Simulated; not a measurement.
# GaCo (Pm-3m): a volume series of phonon spectra, part 2 of 4

Wanted: mode Grüneisen parameters of GaCo and a free-energy fit over volumes.

DFT PBEsol, scalar-relativistic, plane waves, PAW.

So far. Step 2 (A first coarse run): The start is under -7.4 GPa at this level and looks like a metal on this mesh.

## (4) Relaxing to small residual forces and stress

The thresholds are tightened for a last relaxation ahead of the phonons, and where mesh or smearing change with them the cell follows.

File input.yaml:

```yaml
crystal:
  lattice:
    - [2.8399519257, 0.0, 0.0]
    - [0.0, 2.8399519257, 0.0]
    - [0.0, 0.0, 2.8399519257]
  atoms:
    - { symbol: Ga, position: [0.5, 0.5, 0.5] }
    - { symbol: Co, position: [0.0, 0.0, 0.0] }
kpoints:
  mp_grid: { grid: [16, 16, 16] }
hamiltonian:
  xc: pbesol
scf:
  occupations: { method: methfessel_paxton, width: 0.2 }
output:
  forces: true
  stress: true
  eigenvalues: true
  write_density: true
  write_potential: true
  elf: true
  volumetric_format: npy
relax:
  adjacent_minimum: "off"
  f_tol: 0.001
  max_steps: 60
  cell: { stress_tol: 0.01 }
```

Started as:

```sh
$ dft run input.yaml --threads 4 --pin off --max-ram 8192MiB --backend cpu --events-out ev --progress --plain --runs-dir out
```

Numbers of over 12 decimals in the logs are rounded to 6 here.

Log:

```text
[...]
Crystal: 2 atoms, lattice volume = 22.905 Å³
Basis set: ecut = 420 eV, 461 PW (Γ), exchange–correlation on 40×40×40 points (8 copies of the dense FFT grid, shifted against one another)
Bands: 19, of which v1, the nominal top of the filled ones, is band 15 counted from 1 (14 counted from 0)
Symmetry: 48 space group operations
[...]
k-points: 165 of 4096
[...]
SCF iter   1: F=—  HF=-8836.868802 eV  |F-HF|=—  |Δ(HF+E_count)|=         —  Δρ=2.46e-2  dr2=8.51e-2  ethr=1.77e-3  ⟨swp⟩=4.5  Hψ=12399  notcnv=0
[...]
SCF iter   6: F=-8836.857557 eV  HF=-8836.857557 eV  |F-HF|=2.72e-8  |Δ(HF+E_count)|=   1.32e-6  S|Δr|=    0.00e0  Δρ=1.56e-5  dr2=2.60e-8  ethr=3.33e-10  ⟨swp⟩=9.4  Hψ=24768  notcnv=0
SCF 1 converged in 6 iterations: F = -8836.857557 eV  dr2 = 2.60e-8
[...]
relax step   1: F+E_penalty+E_count = -8836.85755743 eV  Δ(F+E_penalty+E_count) = +0.000e0 eV  max|allowed force component| = 2.169e-30 eV/Å  Δτ_max = 0.0000 Å  P = -0.048 GPa  Ω = 22.905 Å³  (6 SCF iters, dr2 threshold 1.00e-7 eV, accepted)
Crystal: 2 atoms, lattice volume = 22.902 Å³
[...]
SCF iter   2: F=-8836.857561 eV  HF=-8836.857561 eV  |F-HF|=3.01e-9  |Δ(HF+E_count)|=   1.93e-5  S|Δr|=    0.00e0  Δρ=5.93e-6  dr2=1.22e-9  ethr=1.94e-11  ⟨swp⟩=5.3  Hψ=19141  notcnv=0
SCF 2 converged in 2 iterations: F = -8836.857561 eV  dr2 = 1.22e-9
relax step   2: F+E_penalty+E_count = -8836.85756080 eV  Δ(F+E_penalty+E_count) = -3.369e-6 eV  max|allowed force component| = 2.104e-30 eV/Å  Δτ_max = 0.0000 Å  P = -0.018 GPa  Ω = 22.902 Å³  energy of the carried Pulay correction = +2.638e-6 eV  (2 SCF iters, dr2 threshold 5.81e-9 eV, accepted)
Crystal: 2 atoms, lattice volume = 22.900 Å³
[...]
SCF iter   3: F=-8836.857562 eV  HF=-8836.857562 eV  |F-HF|=2.40e-10  |Δ(HF+E_count)|=   1.64e-9  S|Δr|=    0.00e0  Δρ=1.48e-6  dr2=2.61e-10  ethr=2.61e-12  ⟨swp⟩=6.3  Hψ=16284  notcnv=0
SCF 3 converged in 3 iterations: F = -8836.857562 eV  dr2 = 2.61e-10
relax step   3: F+E_penalty+E_count = -8836.85756244 eV  Δ(F+E_penalty+E_count) = -1.644e-6 eV  max|allowed force component| = 3.681e-30 eV/Å  Δτ_max = 0.0000 Å  P = -0.000 GPa  Ω = 22.900 Å³  energy of the carried Pulay correction = +4.168e-6 eV  (3 SCF iters, dr2 threshold 7.84e-10 eV, accepted)
[...]
SCF iter   5: F=-8836.857554 eV  HF=-8836.857554 eV  |F-HF|=0.00e0  |Δ(HF+E_count)|=    0.00e0  S|Δr|=    0.00e0  Δρ=5.63e-8  dr2=2.70e-13  ethr=1.00e-12  ⟨swp⟩=4.4  Hψ=11429  notcnv=0
SCF 4 converged in 5 iterations: F = -8836.857554 eV  dr2 = 2.70e-13
relax step   4: F+E_penalty+E_count = -8836.85755394 eV  Δ(F+E_penalty+E_count) = +8.500e-6 eV  max|allowed force component| = 2.892e-30 eV/Å  Δτ_max = 0.0000 Å  P = -0.000 GPa  Ω = 22.900 Å³  stress off target by 1.56e-4 GPa  SCF on the basis re-selected at this cell (its energy is not comparable with the rows above)  (5 SCF iters)
[...]
SCF converged after 5 iterations
Stability not checked: this state was not tested for a lower state beside it, because cold or Methfessel-Paxton smearing, or corrected tetrahedra, fill the levels in a way that the test cannot read (fill_not_monotonic; see scf.lower_state_search)
Free energy (F): -8836.857554 eV
[...]
Internal energy: -8836.857101 eV  (E = F + TS)
E sigma→0 (E₀):  -8836.857441 eV
Entropy (-TS):   -0.000453 eV (-0.227 meV/atom)
Fermi energy:    17.588531 eV
Step filling:    the computed levels leave a gap of 0.0153 eV = 0.1 smearing widths at the electron count; against every level under it full and every level over it empty, smearing changes F+E_penalty+E_count by +0.167 meV and its σ→0 estimate by +0.280 meV
[...]
--- Stress (GPa, compression-positive) ---
       -0.000156      -0.000000      -0.000000
       -0.000000      -0.000156       0.000000
       -0.000000       0.000000      -0.000156
  P = ⅓ Tr σ = -0.0002 GPa (-0.002 kbar)
--- Band table (eV; the first three rows and the last of 165) ---
  k-point 0: bands = [... 11 lower, 14.8537, 16.8218, 16.8218, 16.8218, 22.8647, 22.8647, 22.8647, 28.8349]
  k-point 1: bands = [... 11 lower, 14.8619, 16.7668, 16.7668, 16.8219, 22.2739, 23.0032, 23.0032, 28.8458]
  k-point 2: bands = [... 11 lower, 14.8853, 16.6188, 16.6188, 16.8221, 21.0140, 23.4019, 23.4019, 28.8784]
  k-point 164: bands = [... 11 lower, 13.2473, 17.3574, 17.3574, 18.4575, 21.4541, 21.4541, 21.4541, 22.5624]
--- Relaxed structure (3 steps of the walk, 3 accepted, 1 SCFs on fresh bases) ---
[...]
cell:  # Å, volume = 22.8997 Å³
    - [2.839729, 0, 0.0]
    - [0, 2.839729, 0]
    - [0.0, 0, 2.839729]
  atoms:
    - { symbol: Ga, position: [0.500000, 0.500000, 0.500000] }
    - { symbol: Co, position: [0, 0, 0] }
```

Run time: 3.7 s. Hardware: 4 threads of Arm Neoverse V2, shared host; peak memory 0.39 GiB; 13 s of CPU time.

Little changed from the start: no atom moved by 0.005 Å and no cell edge by 0.1 %.

Numbers from this step:

```
pressure : -1.56e-4 GPa
```

Valence density in the ac plane at fractional y = 0.500, with atoms of Ga within 0.2 Å of it. It is the smooth field of the valence electrons, not physical close to the nuclei.

Ten steps, logarithmic in the rise over the least value, from '_' (0 e/Å³) to '@' (39 e/Å³):
```
______________________________
______________________________
____________........__________
__________..::::::::..________
________..::==++++==::..______
______..::==**%%%%**==::..____
______..::++%%@@@@%%++::..____
______..::++%%@@@@%%++::..____
______..::==**%%%%**==::..____
________..::==++++==::..______
__________..::::::::..________
____________........__________
______________________________
______________________________
______________________________
```
Columns run along a (2.8 Å), rows up along c (2.8 Å). Atoms in or near the plane, at fractional coordinates: Ga at (0.50, 0.50).

Electrostatic potential energy in the ac plane at fractional y = 0.500, with atoms of Ga within 0.2 Å of it. With pseudopotentials it is smooth inside the atoms' cores, unlike the true potential.

Ten even steps from '0' (-6 eV) to '9' (18 eV):
```
999999999999999
999998777789999
999876433467899
999752000025799
998620000002689
997400000000479
997300000000379
997300000000379
997400000000479
998620000002689
999752000025799
999876433467899
999998777789999
999999999999999
999999999999999
```
Columns run along a (2.8 Å; values clipped at the 3rd and 97th percentile), rows up along c (2.8 Å). Atoms in or near the plane, at fractional coordinates: Ga at (0.50, 0.50).

ELF in the ac plane at fractional y = 0.500, with atoms of Ga within 0.2 Å of it. It is the smooth field of the valence electrons, not physical close to the nuclei.

Values, 15 rows by 15 columns:
```
0.33 0.33 0.34 0.36 0.36 0.36 0.33 0.34 0.34 0.33 0.36 0.36 0.36 0.34 0.33
0.34 0.34 0.36 0.36 0.35 0.31 0.28 0.25 0.25 0.28 0.31 0.35 0.36 0.36 0.34
0.34 0.36 0.36 0.35 0.29 0.27 0.25 0.26 0.26 0.25 0.27 0.29 0.35 0.36 0.36
0.35 0.36 0.35 0.29 0.27 0.25 0.22 0.17 0.17 0.22 0.25 0.27 0.29 0.35 0.36
0.35 0.36 0.31 0.27 0.25 0.20 0.11 0.09 0.09 0.11 0.20 0.25 0.27 0.31 0.36
0.36 0.33 0.28 0.25 0.22 0.11 0.05 0.00 0.00 0.05 0.11 0.22 0.25 0.28 0.33
0.34 0.34 0.25 0.26 0.17 0.09 0.00 0.16 0.16 0.00 0.09 0.17 0.26 0.25 0.34
0.34 0.34 0.25 0.26 0.17 0.09 0.00 0.16 0.16 0.00 0.09 0.17 0.26 0.25 0.34
0.36 0.33 0.28 0.25 0.22 0.11 0.05 0.00 0.00 0.05 0.11 0.22 0.25 0.28 0.33
0.35 0.36 0.31 0.27 0.25 0.20 0.11 0.09 0.09 0.11 0.20 0.25 0.27 0.31 0.36
0.35 0.36 0.35 0.29 0.27 0.25 0.22 0.17 0.17 0.22 0.25 0.27 0.29 0.35 0.36
0.34 0.36 0.36 0.35 0.29 0.27 0.25 0.26 0.26 0.25 0.27 0.29 0.35 0.36 0.36
0.34 0.34 0.36 0.36 0.35 0.31 0.28 0.25 0.25 0.28 0.31 0.35 0.36 0.36 0.34
0.33 0.33 0.34 0.36 0.36 0.36 0.33 0.34 0.34 0.33 0.36 0.36 0.36 0.34 0.33
0.33 0.33 0.34 0.34 0.35 0.35 0.36 0.34 0.34 0.36 0.35 0.35 0.34 0.34 0.33
```
Columns run along a (2.8 Å), rows up along c (2.8 Å). Atoms in or near the plane, at fractional coordinates: Ga at (0.50, 0.50).

The residual pressure is -1.6e-4 GPa, small enough for phonons.

## (5) Lattice dynamics at this volume, V/V0 1

Phonons at this volume give one point of F(V, T); meshes stay fixed along the series.

File input.yaml:

```yaml
crystal:
  lattice:
    - [2.8397285069, 0.0, 0.0]
    - [0.0, 2.8397285069, 0.0]
    - [0.0, 0.0, 2.8397285069]
  atoms:
    - { symbol: Ga, position: [0.5, 0.5, 0.5] }
    - { symbol: Co, position: [0.0, 0.0, 0.0] }
kpoints:
  mp_grid: { grid: [16, 16, 16] }
hamiltonian:
  xc: pbesol
scf:
  occupations: { method: methfessel_paxton, width: 0.2 }
output:
  eigenvalues: true
phonons:
  method: dfpt
  qmesh: [4, 4, 4]
  temperatures: { t_max: 1000, t_step: 50 }
  qpath:
    path:
      - [[0.0, 0.0, 0.0], [0.0, 0.5, 0.0], [0.5, 0.5, 0.0], [0.0, 0.0, 0.0], [0.5, 0.5, 0.5], [0.0, 0.5, 0.0]]
      - [[0.5, 0.5, 0.5], [0.5, 0.5, 0.0]]
    npoints: 10
```

Log:

```text
[...]
Crystal: 2 atoms, lattice volume = 22.900 Å³
Basis set: ecut = 420 eV, 461 PW (Γ), exchange–correlation on 40×40×40 points (8 copies of the dense FFT grid, shifted against one another)
Bands: 19, of which v1, the nominal top of the filled ones, is band 15 counted from 1 (14 counted from 0)
Symmetry: 48 space group operations
k-points: 165 of 4096
[...]
SCF iter   1: F=—  HF=-8836.868787 eV  |F-HF|=—  |Δ(HF+E_count)|=         —  Δρ=2.46e-2  dr2=8.51e-2  ethr=1.77e-3  ⟨swp⟩=4.5  Hψ=12402  notcnv=0
[...]
SCF iter   8: F=-8836.857554 eV  HF=-8836.857554 eV  |F-HF|=1.82e-12  |Δ(HF+E_count)|=  1.82e-12  S|Δr|=    0.00e0  Δρ=1.93e-7  dr2=2.21e-12  ethr=1.00e-12  ⟨swp⟩=6.0  Hψ=15313  notcnv=0
SCF 1 converged in 8 iterations: F = -8836.857554 eV  dr2 = 2.21e-12
[...]
SCF iter   1: F=—  HF=-8836.857552 eV  |F-HF|=—  |Δ(HF+E_count)|=         —  Δρ=3.09e-7  dr2=7.55e-12  ethr=1.37e-8  ⟨swp⟩=3.1  Hψ=22374  notcnv=0
eigensolver tolerance schedule: the retry pair's looser diagonalisation over-reported the residual by 543215.84 of it (diagonalisation noise at an unbounded share of the residual, at the tolerance the schedule requests for it); recorded, not acted on — ethr = c·dr2/N_el stays at c = 1.0e-1
[...]
SCF iter   2: F=—  HF=-8836.857554 eV  |F-HF|=—  |Δ(HF+E_count)|=   2.00e-6  S|Δr|=    0.00e0  Δρ=2.91e-7  dr2=1.11e-11  ethr=1.00e-12  ⟨swp⟩=3.0  Hψ=7137  notcnv=0
SCF iter   3: F=-8836.857554 eV  HF=-8836.857554 eV  |F-HF|=1.82e-12  |Δ(HF+E_count)|=  3.64e-12  S|Δr|=    0.00e0  Δρ=1.33e-7  dr2=2.44e-12  ethr=1.00e-12  ⟨swp⟩=1.7  Hψ=7493  notcnv=0
SCF 2 converged in 3 iterations: F = -8836.857554 eV  dr2 = 2.44e-12
phonons: the bands overlap, so this run is a metal and interpolates without the dipole-dipole term. If the crystal is really an insulator or semiconductor, its LO-TO splitting is missing
NSCF: frozen V_eff on 165 k-points
WARN: eigensolver did not converge in 2 slots of this pass, the one above among them; of largest residual over every band (k=83): 1 band(s) unlocked (lowest unlocked band 18, counted from 0; max residual 6.58e-6 eV among the unlocked bands, 6.58e-6 eV over every band); of lowest unlocked band (k=83): band 18
[...]
DFPT response loops at q = (0, 0, 0) (fractional): preconditioner auto → Kerker (q_TF=auto, 2.854 Å⁻¹) (partly filled bands, converged f_vac=0.000); β = 1.00, the filter's whole step (`scf.mixing.beta` (0.50) is not read by the response loops under this deck's `scf.mixing.preconditioner`; to damp them name `kerker` or `kerker_dos`, under which they read `scf.mixing.beta`, and type it under 1.00, their step now; both keys bind the ground state too); Broyden in place of MSR1
[...]
SCF converged after 8 iterations
[...]
Free energy (F): -8836.857554 eV
[...]
Internal energy: -8836.857101 eV  (E = F + TS)
E sigma→0 (E₀):  -8836.857441 eV
Entropy (-TS):   -0.000453 eV (-0.227 meV/atom)
Fermi energy:    17.588531 eV
[...]
--- Band table (eV; the first three rows and the last of 165) ---
  k-point 0: bands = [... 11 lower, 14.8537, 16.8218, 16.8218, 16.8218, 22.8647, 22.8647, 22.8647, 28.8349]
  k-point 1: bands = [... 11 lower, 14.8619, 16.7668, 16.7668, 16.8219, 22.2739, 23.0032, 23.0032, 28.8458]
  k-point 2: bands = [... 11 lower, 14.8853, 16.6188, 16.6188, 16.8221, 21.0140, 23.4019, 23.4019, 28.8784]
  k-point 164: bands = [... 11 lower, 13.2473, 17.3574, 17.3574, 18.4575, 21.4541, 21.4541, 21.4541, 22.5624]
--- Phonons (Γ-DFPT): 2 representative perturbations + reference (Σ response iterations 7) ---
  ASR residual: 4.195e-5 → 0.000e0 eV/Å²; symmetrization residual: 2.417e-6 eV/Å²
  ASR residual per site (eV/Å²): 1.49e-6 4.19e-5
  Γ frequencies (cm⁻¹): 0.00 0.00 0.00 243.29 243.29 243.29
--- Phonons (arbitrary-q DFPT): 10 irreducible q on the 4×4×4 mesh ---
  q = [0.0000, 0.0000, 0.0000] (star 1, of the zone-centre solve; hermiticity 6.95e-7, symmetrization 9.26e-13): -0.00 -0.00 -0.00 243.29 243.29 243.29
  q = [0.0000, 0.0000, 0.2500] (star 6, 4 solved perturbations in 4032 linear systems a pass and spin channel, the states on 1296 of 4096 k-point pairs; hermiticity 8.41e-7, symmetrization 5.68e-13): 99.15 99.15 151.56 222.90 222.90 260.84
[...]
q = [0.0000, 0.2500, -0.5000] (star 12, 6 solved perturbations on 1296 of 4096 k-point pairs; hermiticity 5.50e-7, symmetrization 5.18e-8): 143.85 150.89 168.97 182.49 263.28 269.60
[...]
sum rule: each row above includes the acoustic sum rule's correction from the zone centre's row sums; it moved no ω² by more than (0.44 cm⁻¹)²
  mesh force constants: q→R imaginary residual 3.00e-18; ASR residual 4.195e-5 → 0.000e0 eV/Å²; symmetrization residual 1.243e-14 eV/Å²
  interpolated dispersion: 62 rows × 6 modes
  density of states and harmonic sums: on the 24×24×24 q-mesh, interpolated from the force constants of a 4×4×4 supercell (no non-analytic term)
  largest difference from the sums on the solved wave vectors: F 1.16e-2 eV, S 1.57e-5 and C_V 4.02e-6 eV/K
  zero-point energy: 0.072022 eV/cell   skipped modes (ω ≤ 0): 3   left out of the sums: 3.62e-5 of the cell's modes: C_V's classical limit lies that fraction below 3 k_B per atom; for a crystal, a wire or a layer, F and S can be off by more, and a phonons.interpolated_qmesh denser along its periods is the remedy for the sampling
```

Elapsed: 6.6 min, on 4 threads; peak memory 3 GiB; 25 min of CPU time.

Numbers from this step:

- Γ frequencies: 0, 0, 0, 243.3, 243.3, 243.3 cm⁻¹ (negative: imaginary)
- lowest frequency on the path: 0 cm⁻¹
- zero-point energy: 0.07202 eV/cell
- point group: m-3m
- highest frequency: 290.5 cm⁻¹
- Debye temperature from the second moment: 374 K

No LO-TO term. The phonon branches at the labelled points (cm⁻¹):

```tsv
point	branch 1	branch 2	branch 3	branch 4	branch 5	branch 6
Γ	0	0	0	243	243	243
halfway	99	99	152	223	223	261
X	170	170	173	173	244	246
halfway	144	151	169	182	263	270
M	126	126	165	197	290	290
halfway	97	129	207	210	214	266
Γ	0	0	0	243	243	243
halfway	131	131	184	238	245	245
R	200	200	200	221	221	221
halfway	145	154	179	199	263	264
X	170	170	173	173	244	246
jump to R	200	200	200	221	221	221
halfway	155	155	186	196	267	267
M	126	126	165	197	290	290
```

The phonon branches as a text plot (rows in cm⁻¹):

```
    284 |            ******                                   ***
    272 |           **   * **                                *
    260 |   ***   **      *  **          ***       ****     *
    248 |***   ****            **********   *    **    *** *
    236 | **   *           **  *** **   ******   *
    224 |   *                 **     **      ****         *
    212 |    *               *         *         ***       *
    200 |     *       *** ***          *      ****  *     * **  *
    188 |      *    **   * **           *    *  * ** **    *****
    176 |    *  ****          *             *    *  ****** *  **
    163 |      * **********          **  ****     *   ***   *   *
    151 |   *      *     * **            **        ****      *
    139 |           **         *                              *
    127 |     *      ****    *          *                      **
    115 |    *           **         *  *
    103 |   *              ****
     91 |  *                  ***    **
     79 |
     67 | **                   *    *
     54 |                       *  *
     42 | *                      *
     30 |*                       * *
     18 |*
      6 |                         *
         Γ      X      M          Γ            R        X|R     M
```

Tetrahedra on 24 24 24, mean over bins of 5 cm⁻¹. Table of phonon density of states by wavenumber; read off at these points:

```tsv
wavenumber (cm⁻¹)	phonon density of states (1/cm⁻¹/cell)
2	0
12	3.0e-5
18	9.0e-5
28	3.0e-4
32	4.5e-4
42	8.4e-4
48	0.00107
58	0.00173
68	0.00259
72	0.00315
82	0.00463
88	0.00561
98	0.00834
102	0.0102
112	0.0150
122	0.0219
128	0.0277
138	0.0327
142	0.0361
152	0.0408
158	0.0531
168	0.036
172	0.0479
182	0.0342
192	0.0480
198	0.0363
208	0.0253
212	0.0290
222	0.0247
228	0.0229
238	0.0212
248	0.0226
252	0.0338
262	0.0802
268	0.0485
278	0.0208
282	0.0140
292	8.0e-5
```

Harmonic. Thermo, by row:

```tsv
T (K)	F_vib (meV/atom)	S (J/mol-atom/K)	C_V (J/mol-atom/K)
0	36.01	0	0
50	35.84	1.403	4.265
100	33.65	7.48	13.73
150	28.03	14.11	18.7
200	19.18	19.86	21.11
250	7.6	24.72	22.38
300	-6.32	28.87	23.12
350	-22.23	32.47	23.58
400	-39.9	35.64	23.89
450	-59.12	38.47	24.11
500	-79.72	41.02	24.26
550	-101.6	43.34	24.38
600	-124.6	45.46	24.47
650	-148.7	47.42	24.54
700	-173.7	49.24	24.59
750	-199.7	50.94	24.64
800	-226.5	52.53	24.67
850	-254.1	54.03	24.7
900	-282.5	55.44	24.73
950	-311.6	56.78	24.75
1000	-341.3	58.05	24.77
```

The modes has structure finer than the step of the table below, so its rows give means over 10 cm⁻¹, whole bins alone (the curve runs from -10 to 309 cm⁻¹). Peaks (cm⁻¹: height): Co 156.4: 0.0230, 190.5: 0.0307, 262.7: 0.0385; Ga 156.4: 0.0254, 168.4: 0.0236, 210.5: 0.0169, 262.7: 0.0358.

Phonopy on the run's constants, 19x19x19 mesh, Gaussian sigma 2.3 cm⁻¹. Table of modes by wavenumber; means over each step; values in 1/cm⁻¹/cell:

```tsv
wavenumber (cm⁻¹)	Co	Ga
0	1.9e-5	2.3e-5
10	5.0e-7	5.0e-7
20	8.3e-5	9.9e-5
30	2.3e-4	2.7e-4
40	2.5e-4	2.9e-4
50	7.4e-4	8.8e-4
60	7.2e-4	8.5e-4
70	0.00138	0.00162
80	0.00204	0.00237
90	0.00279	0.00322
100	0.00454	0.00519
110	0.00657	0.00737
120	0.00945	0.0105
130	0.0136	0.0150
140	0.0160	0.0180
150	0.0182	0.0200
160	0.0184	0.0208
170	0.0190	0.0214
180	0.0201	0.0147
190	0.0273	0.0148
200	0.0163	0.0155
210	0.0116	0.0161
220	0.0109	0.0147
230	0.0106	0.0117
240	0.00992	0.0105
250	0.0141	0.0146
260	0.0314	0.0296
270	0.0220	0.0199
280	0.00946	0.00818
290	0.00230	0.00194
300	7.3e-6	4.5e-6
```

No LO-TO term. Modes at Γ, with each element's share of the kinetic energy:

```tsv
mode	frequency (cm⁻¹)	symmetry	Ga %	Co %
1	0.0	T1u	54	46
2	0.0	T1u	54	46
3	0.0	T1u	54	46
4	243.3	T1u	46	54
5	243.3	T1u	46	54
6	243.3	T1u	46	54
```

Displacements in mode 5 (243.3 cm⁻¹), the largest set to 1:
```
Ga1 -0.34 -0.85  0.01
Co2  0.41  1.00 -0.01
```

No mode is imaginary beyond numerical noise at the solved wavevectors.

(Part 2 of 4 ends here.)

[Logs are printed without paths, hosts, clocks, repeated set-up lines and the standing remarks that a program may print on its own settings, such as how far it seeks lower states.]

[Hosts, paths, dates, database ids (printed as entryN), source tags and the programs' standing remarks are cut or masked in the printed files.]

[A step with changed settings may run another functional than the one named; its input shows which.]

[Of the runs on displaced cells, only some may be shown.]
